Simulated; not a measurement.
# CH2 on Al(111), bridge start, 2x2 cell: photoemission fingerprints, part 5 of 5

Wanted: core-level shifts and unfolded surface bands for CH2 on Al(111), bridge start, 2x2 cell.

DFT, PBE, plane-wave PAW, default files, scalar-relativistic.

So far, work function, upper face (eV): step 2 (the clean face) 4.02; step 3 (relaxing the atoms) 3.38; step 4 (layer-resolved bands, DOS and potential) 3.41.

## Step 6: A slab without images along the normal

Cutting the Coulomb interaction along the normal removes the images by another route.

The input, input.yaml:

```yaml
crystal:
  lattice:
    - [5.713422792, 0.0, 0.0]
    - [2.856711396, 4.9479692804, 0.0]
    - [0.0, 0.0, 24.0674852626]
  atoms:
    - { symbol: H, position: [0.3076599694, 0.188478517, 0.6838035855] }
    - { symbol: H, position: [0.0043060122, 0.187955528, 0.6837481319] }
    - { symbol: C, position: [0.1466073321, 0.2071198937, 0.655246844] }
    - { symbol: Al, position: [0.0085203928, -0.0037190634, 0.6010151057] }
    - { symbol: Al, position: [0.4951133652, -0.0037191838, 0.6010280866] }
    - { symbol: Al, position: [-0.0175964628, 0.5350612717, 0.6055535471] }
    - { symbol: Al, position: [0.5019389075, 0.4960129039, 0.5946360686] }
    - { symbol: Al, position: [0.8399837102, 0.3298665491, 0.5052724467] }
    - { symbol: Al, position: [0.3301204477, 0.3298509576, 0.5052719498] }
    - { symbol: Al, position: [0.8341731878, 0.8316202096, 0.5016470705] }
    - { symbol: Al, position: [0.3321746381, 0.8356451536, 0.5037212299] }
    - { symbol: Al, position: [0.166666667, 0.166666667, 0.408538532] }
    - { symbol: Al, position: [0.666666667, 0.166666667, 0.408538532] }
    - { symbol: Al, position: [0.166666667, 0.666666667, 0.408538532] }
    - { symbol: Al, position: [0.666666667, 0.666666667, 0.408538532] }
    - { symbol: Al, position: [0.0, 0.0, 0.31162375] }
    - { symbol: Al, position: [0.5, 0.0, 0.31162375] }
    - { symbol: Al, position: [0.0, 0.5, 0.31162375] }
    - { symbol: Al, position: [0.5, 0.5, 0.31162375] }
  periodic: [true, true, false]
kpoints:
  mp_grid: { grid: [12, 12, 1] }
scf:
  occupations: { method: fermi_dirac, width: 0.05 }
  n_extra_bands: 19
hamiltonian:
  xc: pbe
  pseudopotentials: { kind: paw }
output:
  forces: true
  write_potential: true
  volumetric_format: []
  dos:
    projected:
      site_lists:
        adsorbate: [0, 1, 2]
        layer_1: [3, 4, 5, 6]
        layer_2: [7, 8, 9, 10]
        layer_3: [11, 12, 13, 14]
        other_layers: [15, 16, 17, 18]
    de: 0.05
    e_range: [-30, 12]
    method: { smearing: { sigma: 0.15, scheme: gaussian } }
```

Command:

```
dft run input.yaml --threads 4 --pin off --max-ram 12288MiB --backend cpu --events-out ev --progress --plain --runs-dir out
```

Numbers of over 12 decimals in the logs are rounded to 6 here.

What it wrote:

```text
Warning: crystal.periodic: the lattice vector that does not repeat stood 0.000° off the slab's normal, 24.067 Å along it as the deck builds it. The run solves the slab on a vector along the normal, 41.715 Å long, with every atom where it was (on the deck's vector they left 15.11 Å outside them, and the widest stretch free of ions among them is 2.33 Å). A fractional position that the run reports is one of the run's ce [...]
crystal.periodic: the lattice vector that does not repeat stood 0.000° off the slab's normal, 24.067 Å along it as the deck builds it. The run solves the slab on a vector along the normal, 41.715 Å long, with every atom where it was (on the deck's vector they left 15.11 Å outside them, and the widest stretch free of ions among them is 2.33 Å). A fractional position that the run reports is one of the run's cell, which [...]
[...]
Crystal: 19 atoms, lattice volume = 1179.273 Å³
Basis set: ecut = 420 eV, 23239 PW (Γ), exchange–correlation on 80×80×576 points (8 copies of the dense FFT grid, shifted against one another)
Bands: 46, of which v1, the nominal top of the filled ones, is band 27 counted from 1 (26 counted from 0)
Symmetry: 1 space group operations
[...]
k-points: 74 of 144 (time reversal used)
[...]
SCF iter   1: F=—  HF=-8879.590183 eV  |F-HF|=—  |Δ(HF+E_count)|=         —  Δρ=1.20e-3  dr2=1.01e-1  ethr=1.77e-3  ⟨swp⟩=14.9  Hψ=29781  notcnv=0  defer=288
[...]
SCF iter   6: F=-8879.589681 eV  HF=-8879.589680 eV  |F-HF|=2.84e-7  |Δ(HF+E_count)|=   9.58e-7  Δρ=2.18e-6  dr2=9.14e-8  ethr=1.85e-10  ⟨swp⟩=44.9  Hψ=52860  notcnv=0
SCF 1 converged in 6 iterations: F = -8879.589681 eV  dr2 = 9.14e-8
[...]
WARN: The output density's exchange-correlation potential varies sharply where the density is thin. Do not read a vacuum level from v_tot or v_xc, or from such a field of the output density. On a cell that repeats whose density bears no net charge and no dipole along the vacuum's axis use v_es (v_loc + v_h of the components); under efield.dipole_correction with no amplitude use v_es + v_field, which holds any externa [...]
SCF converged after 6 iterations
Free energy (F): -8879.589681 eV
[...]
Internal energy: -8879.533732 eV  (E = F + TS)
E sigma→0 (E₀):  -8879.561706 eV
Entropy (-TS):   -0.055949 eV (-2.945 meV/atom)
Fermi energy:    -3.722254 eV
[...]
--- Forces (eV/Å), atoms counted from 1 ---
  atom   1  H     -0.00725680    -0.00000731    -0.00173788
  atom   2  H      0.00791540    -0.00040852    -0.00165605
  atom   3  C     -0.00168347     0.00578585     0.00873881
  atom   4  Al    -0.00613547    -0.02297278     0.03498558
  atom   5  Al     0.00589654    -0.02366801     0.03565099
  atom   6  Al    -0.00015544     0.02120994     0.04648487
  atom   7  Al     0.00135455     0.02418930     0.03128632
  atom   8  Al    -0.01772523     0.01325740    -0.01003424
  atom   9  Al     0.01809238     0.01362292    -0.00973283
  atom  10  Al     0.00029575    -0.00009226     0.01209362
  atom  11  Al    -0.00013722    -0.02178926     0.02075228
  atom  12  Al    -0.00029193     0.01746343     0.07105049
  atom  13  Al    -0.00006389     0.08863787     0.00967184
  atom  14  Al     0.02946983    -0.05834971    -0.00105023
  atom  15  Al    -0.02964614    -0.05832980    -0.00103479
  atom  16  Al    -0.01346362    -0.00984332    -0.04956908
  atom  17  Al     0.01358410    -0.01002211    -0.04944787
  atom  18  Al    -0.00007852     0.02135820    -0.03986930
  atom  19  Al     0.00003011     0.00004718    -0.10658065
  max |Σ_I F_I| component: 8.90e-5 eV/Å
--- Band table (eV; the first three rows and the last of 74) ---
  k-point 0: bands = [... 23 lower, -5.8940, -5.5775, -5.1089, -4.6534, -4.0700, -3.8150, -3.7746, -3.6654, ... 15 higher]
  k-point 1: bands = [... 23 lower, -5.7195, -5.3613, -5.0436, -4.4617, -4.1836, -3.9769, -3.9245, -3.3209, ... 15 higher]
  k-point 2: bands = [... 23 lower, -5.4701, -4.9627, -4.8136, -4.4160, -4.0859, -3.9390, -3.7455, -3.3927, ... 15 higher]
  k-point 73: bands = [... 23 lower, -4.3999, -4.2617, -3.8265, -3.4809, -3.2037, -3.1487, -3.0523, -2.8786, ... 15 higher]
  the weakly bound empty levels are not read free of the cell's end (no_gap_told)
```

Run time: 2.5 min. Hardware: 4 threads of Arm Neoverse V2, shared host; peak memory 3.5 GiB.

Numbers from this step:

```
Fermi energy : -3.722 eV
```

Simulated valence spectra by photon energy, shown to 13 eV, since a deeper line would dwarf them at some energies; the 100 % can be that line's tail at the edge; this run's widths, added to any smearing of the DOS itself: Gaussian 0.1 eV, Lorentzian 0.1 eV. Table of intensity by binding energy, zero at the Fermi level; values in % of the maximum within 13 eV:

```
binding energy (eV)  21.2 eV  100 eV  1486.7 eV  5950 eV  8047.8 eV
               -1.0    0.271   0.774       1.35     1.33       1.32
               -0.5    0.508    1.61       2.98     2.94       2.94
                0.0     6.48    25.7       52.1     51.8       51.7
                0.5     13.9    48.7       95.6     95.6       95.6
                1.0     14.7    49.1       88.1     86.0       85.8
                1.5     16.1    48.2       79.9     77.2       76.9
                2.0     26.1    64.4       87.2     79.2       78.3
                2.5     28.3    63.7       84.7     77.6       76.7
                3.0     29.7    63.8       87.6     82.3       81.7
                3.5     32.2    59.6       81.0     78.4       78.1
                4.0     30.2    59.1       87.4     86.4       86.3
                4.5     27.1    53.1       82.0     82.1       82.1
                5.0     28.5    52.8       82.3     83.4       83.6
                5.5     30.8    54.9       88.2     90.4       90.7
                6.0     38.0    55.0       73.5     74.8       75.1
                6.5     29.0    44.0       60.3     60.2       60.2
                7.0     41.9    52.9       61.7     61.6       61.6
                7.5     83.3    86.9       71.9     70.8       70.8
                8.0     29.3    45.2       66.4     67.7       67.9
                8.5     10.0    23.7       44.9     45.8       45.9
                9.0     6.96    21.5       47.3     49.1       49.3
                9.5     5.34    19.1       47.9     51.1       51.5
               10.0     2.36    10.2       28.9     31.3       31.6
               10.5     2.01    9.30       31.3     35.3       35.8
               11.0    0.493    2.09       6.36     7.17       7.27
               11.5        -   0.901       1.26     1.23       1.22
               12.0        -    1.18       1.10    0.930      0.908
               12.5        -    2.54       1.79     1.27       1.21
```

The planar mean, electrostatic potential oscillates, so the rows of the table below give means over windows of 1 Å about each position, cut where the curve ends. Its maxima inside the range that stand out by 2 % of the span (Å: eV): 8.7: -0.542, 11.0: -0.745, 13.3: -0.692. Its minima: 7.5: -7.30, 9.8: -7.45, 12.2: -7.46, 14.5: -7.43.

From the Fermi level. Planar mean, electrostatic potential against z; means over each step:

```csv
z (Å),"planar mean, electrostatic potential (eV)"
0,4.03
1,4.03
2,4.03
3,4.03
4,4.02
5,3.90
6,2.44
7,-5.05
8,-5.26
9,-3.14
10,-6.85
11,-2.31
12,-6.94
13,-3.00
14,-5.59
15,-5.40
16,-0.368
17,2.61
18,3.38
19,3.41
20,3.41
21,3.41
22,3.41
23,3.41
24,3.41
25,3.41
26,3.41
27,3.41
28,3.41
29,3.41
30,3.41
31,3.41
32,3.43
33,3.80
34,4.03
35,4.03
36,4.03
37,4.03
38,4.03
39,4.03
40,4.03
41,4.03
```

Spectra as before, but with a recipe of its own (widths, and in some runs the light), which changes peak heights and what is resolved: Gaussian 0.1 eV, Lorentzian 0.1 eV plus 0 times the binding energy, unpolarised light, analyser at 45°, emission 45° from the normal, Fermi edge at 20 K; some photon energies differ too.

The two runs compared:

```
                               quantity  this run  base run  difference
         work function, upper face (eV)    3.4127    3.4126      1.0e-4
         work function, lower face (eV)    4.0317    4.0315      2.0e-4
DOS at the Fermi level (states/eV/cell)    6.8021     6.802      1.0e-4
```

The work function move by 0.00 eV at most against the base run, so this change doesn't matter for them.

## Step 7: Results

```json
{
  "work function": "3.41 eV (other face 4.03 eV)",
  "change from the clean face": "-0.61 eV",
  "Al core shifts among the listed atoms, from the last listed one": "+0.00 to +0.31 eV"
}
```

In words: The Fermi level of CH2 on Al(111), bridge start, 2x2 cell lies 3.41 eV (other face 4.03 eV) below the vacuum, a change of -0.61 eV from the clean face. Only the strongest levels a point were stored, too few to count surface states. The group slid 1.0 Å sideways from its starting site. After relaxation C3 stands 1.32 Å above the top layer, bonded to 3 Al atoms at 2.02 to 2.17 Å. The bare lower face differs from the lower face of the clean 1×1 slab by 0.01 eV, a measure of the error from mesh and slab. Core shifts: Al +0.00 to +0.31 eV. Among the sites run, the most bound Al 2p level is that of Al5 (layer 1), bonded to 9 Al and 1 C; the least bound, 0.31 eV shallower, that of Al12 (layer 3), bonded to 12 Al. At 21.2 eV the valence spectrum has its highest listed peaks within 10.8 eV at 2.0 eV (C 2p), 3.5 eV (C 2p), 4.8 eV (C 2p), 6.0 eV (C 2p) and 7.4 eV (C 2p). At 1486.7 eV the valence spectrum has its highest listed peaks within 13 eV at 0.3 eV (Al 3s), 2.9 eV (Al 3s), 3.9 eV (Al 3s), 4.8 eV (Al 3s) and 5.5 eV (Al 3s). The shell named is the one with most of the intensity, cross sections included, not always the one with most states there. In the main run, from 1486.7 eV towards hard X-rays the Al 3s share grows by 15 points, as its cross section falls more slowly with photon energy than those of the shells it gains on. With Coulomb interaction cut along the normal, the work function stays within 0.02 eV. The slab's own atoms span 7.1 Å, so bulk bands appear as a few quantum-well levels, and states of the two faces can mix.

[Logs are printed without paths, hosts, clocks, repeated set-up lines and the standing remarks that a program may print on its own settings, such as how far it seeks lower states.]

[Hosts, paths, dates, database ids (printed as entryN), source tags and the programs' standing remarks are cut or masked in the printed files.]

[Maps of the electrostatic potential energy from the program leave out the sawtooth potential of an applied field or a dipole correction, so their vacuum need not be flat; work functions include it.]
